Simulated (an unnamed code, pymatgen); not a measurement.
# Powder indexing, worked

A single-phase powder gives the lines below with neutrons of λ = 1.494 Å. Its formula is K3Sc.

Simulated with pymatgen: kinematic powder neutron diffraction, constant wavelength, bound coherent scattering lengths of natural elements, Lorentz factor 1/(sin² θ cos θ), nuclear scattering alone; isotropic B of 1.58 Å² (Sc) and 1.31 Å² (K). Listed are lines of intensity 1 or more between 5° and 80°.

| 2θ (°) | I |
| --- | --- |
| 15.489 | 24.8 |
| 17.904 | 13.9 |
| 25.425 | 100.0 |
| 29.908 | 19.4 |
| 31.271 | 5.9 |
| 36.264 | 24.1 |
| 39.648 | 10.7 |
| 40.723 | 10.1 |
| 44.810 | 62.0 |
| 47.691 | 9.6 |
| 52.223 | 22.5 |
| 54.811 | 10.6 |
| 55.656 | 6.4 |
| 58.953 | 34.8 |
| 61.353 | 4.1 |
| 62.140 | 4.0 |
| 65.236 | 9.4 |
| 67.507 | 6.7 |
| 68.256 | 3.3 |
| 71.214 | 47.0 |
| 73.398 | 8.4 |
| 76.986 | 5.0 |
| 79.114 | 2.4 |
| 79.819 | 4.7 |

Q: What are the crystal system, the lattice parameters and the possible space groups?

Take 1/d² = (2 sin θ/λ)² for each line. The values are whole multiples N of one number, 0.010848 Å⁻², so the metric is cubic with N = h² + k² + l².

| 2θ (°) | 1/d² (Å⁻²) | N | hkl | a = d√N (Å) |
| --- | --- | --- | --- | --- |
| 15.489 | 0.03254 | 3 | 111 | 9.6014 |
| 17.904 | 0.04339 | 4 | 200 | 9.6011 |
| 25.425 | 0.08678 | 8 | 220 | 9.6012 |
| 29.908 | 0.11933 | 11 | 311 | 9.6012 |
| 31.271 | 0.13018 | 12 | 222 | 9.6012 |
| 36.264 | 0.17356 | 16 | 400 | 9.6013 |
| 39.648 | 0.20611 | 19 | 331 | 9.6013 |
| 40.723 | 0.21696 | 20 | 420 | 9.6013 |
| 44.810 | 0.26035 | 24 | 422 | 9.6013 |
| 47.691 | 0.29289 | 27 | 511, 333 | 9.6013 |
| 52.223 | 0.34714 | 32 | 440 | 9.6012 |
| 54.811 | 0.37968 | 35 | 531 | 9.6013 |
| 55.656 | 0.39053 | 36 | 442, 600 | 9.6012 |
| 58.953 | 0.43392 | 40 | 620 | 9.6012 |
| 61.353 | 0.46647 | 43 | 533 | 9.6011 |
| 62.140 | 0.47731 | 44 | 622 | 9.6012 |
| 65.236 | 0.52071 | 48 | 444 | 9.6012 |
| 67.507 | 0.55324 | 51 | 551, 711 | 9.6012 |

(The table shows the first 18 lines; the rest index alike.) Cell: a = 9.6012 Å; volume 885.1 Å³.

All indices obey h, k, l all odd or all even, so the lattice is face-centred (F). The space group sets no further condition on zones or rows. Absences alone leave F23, Fm-3, F432, F-43m and Fm-3m; intensities must choose among them.

In the model, 4 formula units of K3Sc fill the cell, 55.3 Å³ a site, density 1.22 g/cm³.

The pattern was computed from this structure, K3Sc, Fm-3m (no. 225):

```csv
site,atom,x,y,z
4a,Sc,0,0,0
4b,K,1/2,0,0
8c,K,1/4,1/4,3/4
```

A made-up structure: cell and coordinates come from a r2SCAN relaxation of a made-up starting structure.

Run times and hardware (K3Sc), all on 4 threads of Arm Neoverse V1, shared host:

| program | run | level | atoms | k-mesh | cutoff | wall time |
| --- | --- | --- | --- | --- | --- | --- |
| pymatgen | neutron powder pattern | – | – | – | – | 1.6 s |
| unnamed code | cell relaxation | r2SCAN | 4 | 6×6×6 | 500 eV | 18 s |

[Logs are printed without paths, hosts, clocks, repeated set-up lines and the standing remarks that a program may print on its own settings, such as how far it seeks lower states.]

[A formula made up here can match a known compound.]
